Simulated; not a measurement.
# Na on a BP sheet in every 18 sites: bands and core levels, part 2 of 5

Aim: core-level components, unfolded bands and work function of Na on a BP sheet in every 18 sites.

DFT, PBE, plane-wave PAW, default files, scalar-relativistic (the session's first sound run).

So far, gap on the path (eV): step 2 (the plain sheet) 0.894.

### Step 3. Relaxation

System of this step: NaB9P9. The cell holds 19 atoms: 1 Na, 9 P and 9 B. Its edges and angles: a = 9.630 Å, b = 9.630 Å, c = 16.147 Å, α = 90.0°, β = 90.0°, γ = 120.0°. It derives from BP. How the cell was made: modified sheet; group set above the sheet; group: Na. Vacuum lies along c.

Levels and vacuum steps follow bond lengths, so the atoms are relaxed first. A dipole correction cancels the field between unlike faces.

The input, input.yaml:

```yaml
crystal:
  lattice:
    - [9.63, 0.0, 0.0]
    - [-4.815, 8.3398246384, 0.0]
    - [0.0, 0.0, 16.1467536359]
  atoms:
    - { symbol: Na, position: [0.000320088, 0.667894948, 0.566476323], spin: 0.3 }
    - { symbol: P, position: [0.553715842, 0.777914724, 0.437124013] }
    - { symbol: P, position: [0.889688687, 0.448042392, 0.436569818], spin: 0.3 }
    - { symbol: P, position: [0.88708785, 0.777911803, 0.436397427], spin: 0.3 }
    - { symbol: B, position: [0.443918487, 0.223103252, 0.436193235] }
    - { symbol: B, position: [0.776271778, 0.553275928, 0.436113693], spin: 0.3 }
    - { symbol: P, position: [0.887251849, 0.112656796, 0.435972572] }
    - { symbol: P, position: [0.22133952, 0.111023877, 0.435966956] }
    - { symbol: P, position: [0.555480905, 0.444643125, 0.435920946], spin: 0.3 }
    - { symbol: B, position: [0.443771872, 0.553882017, 0.43583452] }
    - { symbol: B, position: [0.111381689, 0.222759546, 0.435607026] }
    - { symbol: B, position: [0.44431862, 0.886471186, 0.435436579] }
    - { symbol: B, position: [0.112410048, 0.891299399, 0.435404445] }
    - { symbol: P, position: [0.55630023, 0.112701774, 0.435319541] }
    - { symbol: P, position: [0.221916417, 0.779685909, 0.435111511] }
    - { symbol: P, position: [0.21940919, 0.443585158, 0.43495267] }
    - { symbol: B, position: [0.109315011, 0.554737785, 0.434940475] }
    - { symbol: B, position: [0.773656691, 0.219902861, 0.43415076] }
    - { symbol: B, position: [0.777853831, 0.888552675, 0.433523677] }
magnetization:
  spin_polarized: true
kpoints:
  mp_grid: { grid: [3, 3, 1] }
scf:
  occupations: { method: fermi_dirac, width: 0.03 }
  n_extra_bands: 15
hamiltonian:
  xc: pbe
  pseudopotentials: { kind: paw }
output:
  forces: true
  write_potential: true
  volumetric_format: []
efield:
  axis: 3
  dipole_correction: true
relax:
  f_tol: 0.03
  max_steps: 45
```

The run is started by

```bash
> dft run input.yaml --threads 8 --pin off --max-ram 12288MiB --backend cpu --events-out ev --progress --plain --runs-dir out
```

Numbers of over 12 decimals in the logs are rounded to 6 here.

The program printed:

```text
Warning: the band count 56 (scf.n_extra_bands) hosts the net moment |M| = 1.5000 μB (N_el = 81) but caps the reachable moment at 2·n_bands − N_el = 31.0000 μB, below the 61 bands that the automatic rule leaves for it — a moment growing past the seed, or the majority channel's smearing tail, pins there with fewer empty majority states than that count leaves; raise or omit scf.n_extra_bands unless the cap is intended
[...]
Crystal: 19 atoms, lattice volume = 1296.786 Å³
Basis set: ecut = 420 eV, 25355 PW (Γ), exchange–correlation on 144×144×216 points (8 copies of the dense FFT grid, shifted against one another)
Bands: 56, of which v1, the nominal top of the filled ones, is band 41 counted from 1 (40 counted from 0)
Symmetry: 1 space group operations
k-points: 5 of 9 (time reversal used)
[...]
Starting moments: Σ|m| = 1.5 μB on 5 of 19 sites
[...]
SCF iter   1: F=—  HF=-9700.197803 eV  |F-HF|=—  |Δ(HF+E_count)|=         —  Δρ=1.95e-2 (↑1.91e-2 ↓1.95e-2)  dr2=2.46e1  dr2_m=2.01e-1  M=0.353 μB ∫|m|=0.405 μB  β_m=0.30  ethr=3.10e-3  p=-0.000 e·Å  D=-8.84e-9 V/Å  ΔV_dip=0.00 eV  dr2_dipole=1.77e-1  V_vac-E_F(+/−)=5.95/5.95 eV  ⟨swp⟩=13.1  Hψ=3605  notcnv=0  defer=6
efield: sawtooth ramp at fractional position 0.9500 (placed from the atoms, in the widest stretch of the axis that holds none; the zero of the levels goes with the place), width 0.1000; the density the first Hamiltonian is built on has a dipole p = -0.000 e·Å; the dipole correction subtracts the counter field D = -8.84e-9 V/Å, which shifts the + side's vacuum level by +0.00 eV against the − side's; the planar-averaged density in the ramp window peaks in size at 6.6e-7 e/Å³
[...]
spin=Collinear: LDOS preconditioning applied to the charge; magnetization (m = ρ↑ − ρ↓) channel mixes plain (no charge-response kernel on spin).
SCF iter   2: F=—  HF=-9695.153936 eV  |F-HF|=—  |Δ(HF+E_count)|=    5.04e0  Δρ=1.25e-2 (↑1.21e-2 ↓1.25e-2)  dr2=1.06e1  dr2_m=1.03e-1  M=0.273 μB ∫|m|=0.318 μB  β_m=0.30  ethr=3.10e-3  p=0.256 e·Å  D=3.57e-2 V/Å  ΔV_dip=-0.58 eV  dr2_dipole=8.92e-2  V_vac-E_F(+/−)=4.83/5.41 eV  ⟨swp⟩=2.5  Hψ=1051  notcnv=0  defer=76  κ⁻¹=1.0e0(r=1)
[...]
SCF iter   7: F=—  HF=-9691.323508 eV  |F-HF|=—  |Δ(HF+E_count)|=   4.58e-3  Δρ=6.20e-4 (↑5.81e-4 ↓6.20e-4)  dr2=1.49e-3  dr2_m=4.07e-3  M=0.078 μB ∫|m|=0.096 μB  β_m=0.41  ethr=4.83e-6  p=0.817 e·Å  D=1.14e-1 V/Å  ΔV_dip=-1.84 eV  dr2_dipole=1.04e-6  V_vac-E_F(+/−)=2.05/3.89 eV  ⟨swp⟩=5.4  Hψ=1044  notcnv=0  defer=92
[...]
spin-set hold released at iteration 7 (site moments contracting): the magnetisation degrees of freedom join the quasi-Newton model from the next iteration; the mixer history was flushed
SCF iter   8: F=—  HF=-9691.325084 eV  |F-HF|=—  |Δ(HF+E_count)|=   1.58e-3  Δρ=3.92e-4 (↑3.64e-4 ↓3.92e-4)  dr2=7.53e-4  dr2_m=1.59e-3  M=0.062 μB ∫|m|=0.075 μB  β_m=0.58  ethr=1.84e-6  p=0.816 e·Å  D=1.14e-1 V/Å  ΔV_dip=-1.84 eV  dr2_dipole=6.60e-7  V_vac-E_F(+/−)=2.05/3.89 eV  ⟨swp⟩=2.0  Hψ=761  notcnv=0  defer=91
density mixer auto → msr1: a metal under ldos (density of states about μ 0.53 of a free-electron gas's, 110 screened modes)
SCF iter   9: F=—  HF=-9691.326488 eV  |F-HF|=—  |Δ(HF+E_count)|=   1.40e-3  Δρ=6.07e-5 (↑3.78e-5 ↓6.07e-5)  dr2=6.51e-5  dr2_m=2.23e-5  M=0.024 μB ∫|m|=0.031 μB  β_m=0.79  ethr=9.29e-7  p=0.814 e·Å  D=1.14e-1 V/Å  ΔV_dip=-1.83 eV  dr2_dipole=1.63e-7  V_vac-E_F(+/−)=2.05/3.88 eV  ⟨swp⟩=2.5  Hψ=894  notcnv=0  defer=91
[...]
SCF iter  14: F=-9691.326596 eV  HF=-9691.326596 eV  |F-HF|=2.84e-8  |Δ(HF+E_count)|=   2.46e-7  Δρ=1.04e-6 (↑9.36e-7 ↓1.04e-6)  dr2=2.94e-8  dr2_m=8.11e-9  M=0.001 μB ∫|m|=0.001 μB  ethr=1.05e-10  p=0.813 e·Å  D=1.13e-1 V/Å  ΔV_dip=-1.83 eV  dr2_dipole=8.01e-14  V_vac-E_F(+/−)=2.05/3.88 eV  ⟨swp⟩=11.1  Hψ=3983  notcnv=0
WARN: the starting moments were not kept: the SCF closed with an absolute magnetisation of 1.0e-3 μB, where they sum to 1.5 μB in size (5 sites). That is at most 0.1 of that sum. Measured as dr2_m measures the in/out step, that magnetisation stands 2.7e-8 eV from none, at or under the dr2_threshold of 2.3e-5 eV: it is no larger than a step whose dr2_m would equal this threshold. The system may hold no moment; this SC [...]
SCF 1 converged in 14 iterations: F = -9691.326596 eV  dr2 = 2.94e-8
[...]
relax step   1: F+E_penalty+E_count = -9691.32659565 eV  Δ(F+E_penalty+E_count) = +0.000e0 eV  max|allowed force component| = 1.484e0 eV/Å  Δτ_max = 0.0000 Å  (14 SCF iters, dr2 threshold 2.25e-5 eV, accepted)
[...]
Starting moments: Σ|m| = 1.5 μB on 5 of 19 sites; this step starts from the density that it was given
[...]
iter 1 solved again at ethr=5.84e-5 eV; its pass at ethr=3.10e-3 eV (dr2=4.73e-2 eV) is discarded
SCF iter   1: F=—  HF=-9691.453082 eV  |F-HF|=—  |Δ(HF+E_count)|=         —  Δρ=1.24e-3 (↑1.20e-3 ↓1.24e-3)  dr2=5.07e-2  dr2_m=8.81e-3  M=0.000 μB ∫|m|=0.017 μB  β_m=0.30  ethr=5.84e-5  p=0.813 e·Å  D=1.13e-1 V/Å  ΔV_dip=-1.83 eV  dr2_dipole=1.38e-3  V_vac-E_F(+/−)=2.02/3.85 eV  ⟨swp⟩=7.4  Hψ=3058  notcnv=0  defer=66
efield: sawtooth ramp at fractional position 0.9500 (handed on by an earlier solve), width 0.1000; the density the first Hamiltonian is built on has a dipole p = 0.813 e·Å; the dipole correction subtracts the counter field D = 1.13e-1 V/Å, which shifts the + side's vacuum level by -1.83 eV against the − side's; the planar-averaged density in the ramp window peaks in size at 1.9e-6 e/Å³
[...]
SCF iter   2: F=—  HF=-9691.448610 eV  |F-HF|=—  |Δ(HF+E_count)|=   4.47e-3  Δρ=8.41e-4 (↑8.13e-4 ↓8.41e-4)  dr2=2.25e-2  dr2_m=4.37e-3  M=0.000 μB ∫|m|=0.014 μB  β_m=0.56  ethr=5.84e-5  p=0.826 e·Å  D=1.15e-1 V/Å  ΔV_dip=-1.86 eV  dr2_dipole=8.08e-4  V_vac-E_F(+/−)=2.00/3.86 eV  ⟨swp⟩=3.8  Hψ=674  notcnv=0  defer=68
[...]
SCF iter   7: F=-9691.449702 eV  HF=-9691.449701 eV  |F-HF|=6.81e-7  |Δ(HF+E_count)|=   2.46e-7  Δρ=3.15e-6 (↑3.15e-6 ↓2.92e-6)  dr2=9.27e-7  dr2_m=8.01e-9  M=0.000 μB ∫|m|=0.000 μB  ethr=1.52e-8  p=0.878 e·Å  D=1.22e-1 V/Å  ΔV_dip=-1.98 eV  dr2_dipole=1.90e-9  V_vac-E_F(+/−)=1.89/3.86 eV  ⟨swp⟩=10.9  Hψ=4764  notcnv=0
the starting moments were not kept: the SCF closed with an absolute magnetisation of 1.3e-4 μB, where they sum to 1.5 μB in size (5 sites). That is at most 0.1 of that sum. Measured as dr2_m measures the in/out step, that magnetisation stands 6.0e-10 eV from none, at or under the dr2_threshold of 1.0e-4 eV: it is no larger than a step whose dr2_m would equal this threshold.
SCF 2 converged in 7 iterations: F = -9691.449702 eV  dr2 = 9.27e-7
relax step   2: F+E_penalty+E_count = -9691.44970168 eV  Δ(F+E_penalty+E_count) = -1.231e-1 eV  max|allowed force component| = 7.485e-1 eV/Å  Δτ_max = 0.0945 Å  (7 SCF iters, dr2 threshold 1.00e-4 eV, accepted)
SCF iter   1: F=—  HF=-9691.492244 eV  |F-HF|=—  |Δ(HF+E_count)|=         —  Δρ=1.14e-3 (↑1.13e-3 ↓1.14e-3)  dr2=4.14e-2  dr2_m=5.26e-3  M=0.001 μB ∫|m|=0.021 μB  β_m=0.30  ethr=7.69e-4  p=0.878 e·Å  D=1.22e-1 V/Å  ΔV_dip=-1.98 eV  dr2_dipole=4.29e-4  V_vac-E_F(+/−)=1.89/3.86 eV  ⟨swp⟩=9.7  Hψ=1782  notcnv=0  defer=42
[...]
SCF iter   6: F=-9691.488850 eV  HF=-9691.488849 eV  |F-HF|=1.55e-7  |Δ(HF+E_count)|=   1.39e-5  Δρ=4.52e-6 (↑4.49e-6 ↓4.52e-6)  dr2=1.79e-6  dr2_m=1.81e-8  M=0.000 μB ∫|m|=0.000 μB  ethr=1.37e-8  p=0.844 e·Å  D=1.18e-1 V/Å  ΔV_dip=-1.90 eV  dr2_dipole=3.17e-8  V_vac-E_F(+/−)=1.96/3.86 eV  ⟨swp⟩=11.6  Hψ=4893  notcnv=0
[...]
SCF 3 converged in 6 iterations: F = -9691.488850 eV  dr2 = 1.79e-6
relax step   3: F+E_penalty+E_count = -9691.48884965 eV  Δ(F+E_penalty+E_count) = -3.915e-2 eV  max|allowed force component| = 1.645e-1 eV/Å  Δτ_max = 0.0718 Å  (6 SCF iters, dr2 threshold 3.50e-5 eV, accepted)
[...]
relax step   4: F+E_penalty+E_count = -9691.49170652 eV  Δ(F+E_penalty+E_count) = -2.857e-3 eV  max|allowed force component| = 1.104e-2 eV/Å  Δτ_max = 0.0124 Å  (6 SCF iters, dr2 threshold 1.69e-6 eV, accepted)
[...]
SCF iter   4: F=-9691.491707 eV  HF=-9691.491707 eV  |F-HF|=4.66e-9  |Δ(HF+E_count)|=   3.45e-8  Δρ=1.04e-7 (↑1.04e-7 ↓1.04e-7)  dr2=9.57e-10  dr2_m=2.66e-11  M=0.000 μB ∫|m|=0.000 μB  ethr=4.65e-11  p=0.846 e·Å  D=1.18e-1 V/Å  ΔV_dip=-1.91 eV  dr2_dipole=3.06e-12  V_vac-E_F(+/−)=1.95/3.86 eV  ⟨swp⟩=7.7  Hψ=3643  notcnv=0
[...]
SCF 5 converged in 4 iterations: F = -9691.491707 eV  dr2 = 9.57e-10
relax step   5: F+E_penalty+E_count = -9691.49170665 eV  Δ(F+E_penalty+E_count) = -1.332e-7 eV  max|allowed force component| = 1.110e-2 eV/Å  Δτ_max = 0.0000 Å  (4 SCF iters, accepted)
NSCF: frozen V_eff on 5 k-points
the band table was solved once a step of the walk had ended and its energy, with any forces and stress, was formed, with the checks that follow a solve (4276 applications of the Hamiltonian). They found nothing against the state; the energy, forces and stress were not computed again (output.eigenvalues in the input reference)
WARN: The input density's exchange-correlation potential varies sharply where the density is thin. Do not read a vacuum level from v_tot or v_xc, or from such a field of the output density. On a cell that repeats whose density bears no net charge and no dipole along the vacuum's axis use v_es (v_loc + v_h of the components); under efield.dipole_correction with no amplitude use v_es + v_field, which holds any external [...]
SCF converged after 4 iterations
Magnetization: 0.0000 μB (40.5000 up, 40.5000 down)
Absolute magnetization: 0.0000 μB (∫|ρ↑−ρ↓|, with the PAW one-centre terms)
[...]
Per-site moments (μB) at R_I (Å): [(6.301091079891823e-9, 1.180349), (3.022594585322033e-8, 0.762808), (-1.1830679452199097e-7, 0.764600), (2.1242006821904185e-7, 0.764284), (-2.823553464012221e-7, 0.763589), (8.605158000259939e-8, 0.765098), (-1.7627392104346408e-8, 0.762798), (1.546918057512524e-7, 0.763371), (6.204148576953869e-8, 0.763347), (1.3186828497293981e-7, 0.763347), (-5.1226515719287905e-8, 0.763371), (4.639504678618532e-8, 0.762808), (-4.1370828413922234e-7, 0.765262), (1.5831703404051918e-8, 0.763095), (2.320749319027252e-8, 0.764476), (-4.033162696022899e-8, 0.763475), (3.4123365149011333e-7, 0.764759), (1.7771527804093647e-7, 0.762798), (4.80532914464964e-8, 0.763054)]
Free energy (F): -9691.491707 eV
[...]
Internal energy: -9691.465799 eV  (E = F + TS)
E sigma→0 (E₀):  -9691.478753 eV
Entropy (-TS):   -0.025907 eV (-1.364 meV/atom)
Fermi energy:    -0.615912 eV
Dipole field:    D = 0.117994 V/Å  (p = 0.845601 e·Å, saw-weighted, corrected)
Work function:   Φ+ = 1.9503 eV   Φ− = 3.8555 eV
Levels:          The Fermi level and band energies are counted from a zero that moves with the ramp; work functions are not
[...]
--- Forces (eV/Å), atoms counted from 1 ---
  atom   1  Na    -0.00070135    -0.00011742     0.00690756
  atom   2  P      0.00357659    -0.00440368     0.00312914
  atom   3  P      0.00422911    -0.00449442    -0.00203791
  atom   4  P     -0.00050801    -0.00811791     0.00228730
  atom   5  B     -0.00770483     0.00462855    -0.00160453
  atom   6  B     -0.00089839     0.00370368    -0.00159228
  atom   7  P      0.00721810    -0.00472031     0.00259020
  atom   8  P      0.00406784    -0.00936770    -0.00029770
  atom   9  P      0.00486746    -0.00442803    -0.00030124
  atom  10  B     -0.00011789     0.00681353     0.00261773
  atom  11  B     -0.00249058     0.00391809     0.00003400
  atom  12  B     -0.00415377     0.01110190    -0.00548025
  atom  13  B     -0.00260309     0.00357618    -0.00373843
  atom  14  P      0.00412377    -0.00715620     0.00335723
  atom  15  P      0.00489062     0.00112453    -0.00081895
  atom  16  P      0.00472411    -0.00724507    -0.00071780
  atom  17  B     -0.00952425     0.00480171     0.00236904
  atom  18  B     -0.00693437     0.00306574    -0.00357312
  atom  19  B     -0.00205192     0.00730583    -0.00314129
  max |Σ_I F_I| component: 1.13e-5 eV/Å
--- Band table (eV; the first three rows and the last of 10) ---
  k-point 0 ↑: bands = [... 37 lower, -3.5370, -2.0443, -2.0442, -1.1201, -1.1199, -0.0180, 1.1211, 1.1980, ... 11 higher]
  k-point 1 ↑: bands = [... 37 lower, -3.3171, -2.7707, -2.7663, -0.4676, -0.4582, -0.2500, 0.0700, 0.4770, ... 11 higher]
  k-point 2 ↑: bands = [... 37 lower, -3.3165, -2.7708, -2.7664, -0.4675, -0.4580, -0.2516, 0.0703, 0.4772, ... 11 higher]
  k-point 4 ↓: bands = [... 37 lower, -3.3156, -2.7708, -2.7667, -0.4669, -0.4581, -0.2542, 0.0709, 0.4775, ... 11 higher]
--- Relaxed structure (5 steps of the walk, 5 accepted, 0 SCFs on fresh bases) ---
  F+E_penalty+E_count = -9691.49170665 eV   max|allowed force component| = 1.110e-2 eV/Å
  atoms:
    - { symbol: Na, position: [-0.000729786, 0.666981, 0.568141] }
    - { symbol: P, position: [0.554709, 0.777826, 0.437470] }
    - { symbol: P, position: [0.887380, 0.443207, 0.429426] }
    - { symbol: P, position: [0.887453, 0.778759, 0.429203] }
    - { symbol: B, position: [0.443672, 0.222457, 0.437916] }
    - { symbol: B, position: [0.776570, 0.555540, 0.433185] }
    - { symbol: P, position: [0.888171, 0.111329, 0.437569] }
    - { symbol: P, position: [0.221711, 0.111796, 0.438148] }
    - { symbol: P, position: [0.554369, 0.444441, 0.438047] }
    - { symbol: B, position: [0.443560, 0.555523, 0.437710] }
    - { symbol: B, position: [0.110451, 0.222433, 0.437821] }
    - { symbol: B, position: [0.444590, 0.889438, 0.437044] }
    - { symbol: B, position: [0.110617, 0.889548, 0.433269] }
    - { symbol: P, position: [0.554741, 0.111319, 0.437656] }
    - { symbol: P, position: [0.222868, 0.778661, 0.429362] }
    - { symbol: P, position: [0.221632, 0.444411, 0.437971] }
    - { symbol: B, position: [0.110577, 0.555458, 0.433093] }
    - { symbol: B, position: [0.776555, 0.221441, 0.437048] }
    - { symbol: B, position: [0.776512, 0.889477, 0.436937] }
```

Wall time 74 s (8 threads of Arm Neoverse V2, shared host); peak memory 3.1 GiB; 9.6 min of CPU time.

The steps of the relaxation:

| step | energy less that of the first step (eV) | largest force component (eV/Å) |
| --- | --- | --- |
| 1 | 0.0000 | 1.4835 |
| 2 | -0.1231 | 0.7485 |
| 3 | -0.1623 | 0.1645 |
| 4 | -0.1651 | 0.0110 |
| 5 | -0.1651 | 0.0111 |

The atoms that moved most (Å):

| atom | dx | dy | dz | length |
| --- | --- | --- | --- | --- |
| P3 | 0.001 | -0.040 | -0.115 | 0.122 |
| P4 | -0.001 | 0.007 | -0.116 | 0.116 |
| P15 | 0.014 | -0.009 | -0.093 | 0.094 |
| B19 | -0.017 | 0.008 | 0.055 | 0.058 |
| B18 | 0.021 | 0.013 | 0.047 | 0.053 |
| P16 | 0.017 | 0.007 | 0.049 | 0.052 |
| B6 | -0.008 | 0.019 | -0.047 | 0.052 |
| P14 | -0.008 | -0.012 | 0.038 | 0.040 |

The relaxed structure:

```cif
data_structure
_symmetry_space_group_name_H-M 'P 1'
_symmetry_Int_Tables_number 1
_cell_length_a 9.6300
_cell_length_b 9.6300
_cell_length_c 16.1468
_cell_angle_alpha 90.000
_cell_angle_beta 90.000
_cell_angle_gamma 120.000
_cell_volume 1296.79
loop_
_atom_site_label
_atom_site_type_symbol
_atom_site_fract_x
_atom_site_fract_y
_atom_site_fract_z
_atom_site_occupancy
Na1 Na 0.99927 0.66698 0.56814 1
P2 P 0.55471 0.77783 0.43747 1
P3 P 0.88738 0.44321 0.42943 1
P4 P 0.88745 0.77876 0.42920 1
B5 B 0.44367 0.22246 0.43792 1
B6 B 0.77657 0.55554 0.43319 1
P7 P 0.88817 0.11133 0.43757 1
P8 P 0.22171 0.11180 0.43815 1
P9 P 0.55437 0.44444 0.43805 1
B10 B 0.44356 0.55552 0.43771 1
B11 B 0.11045 0.22243 0.43782 1
B12 B 0.44459 0.88944 0.43704 1
B13 B 0.11062 0.88955 0.43327 1
P14 P 0.55474 0.11132 0.43766 1
P15 P 0.22287 0.77866 0.42936 1
P16 P 0.22163 0.44441 0.43797 1
B17 B 0.11058 0.55546 0.43309 1
B18 B 0.77655 0.22144 0.43705 1
B19 B 0.77651 0.88948 0.43694 1
```

This step gave:

```
free energy               : -9691.4917 eV
energy at zero smearing   : -9691.4788 eV
smearing term TS          : 0.02591 eV
Fermi energy              : -0.6159 eV
symmetry operations       : 1
work function, upper face : 1.950 eV
work function, lower face : 3.856 eV
```

The relaxation ends 8.7 meV an atom lower, with a largest force component of 0.011 eV/Å. The starting moments have collapsed: the run ends non-magnetic.

(Part 2 of 5 ends here.)

[Logs are printed without paths, hosts, clocks, repeated set-up lines and the standing remarks that a program may print on its own settings, such as how far it seeks lower states.]

[Hosts, paths, dates, database ids (printed as entryN), source tags and the programs' standing remarks are cut or masked in the printed files.]

[Maps of the electrostatic potential energy from the program leave out the sawtooth potential of an applied field or a dipole correction, so their vacuum need not be flat; work functions include it.]
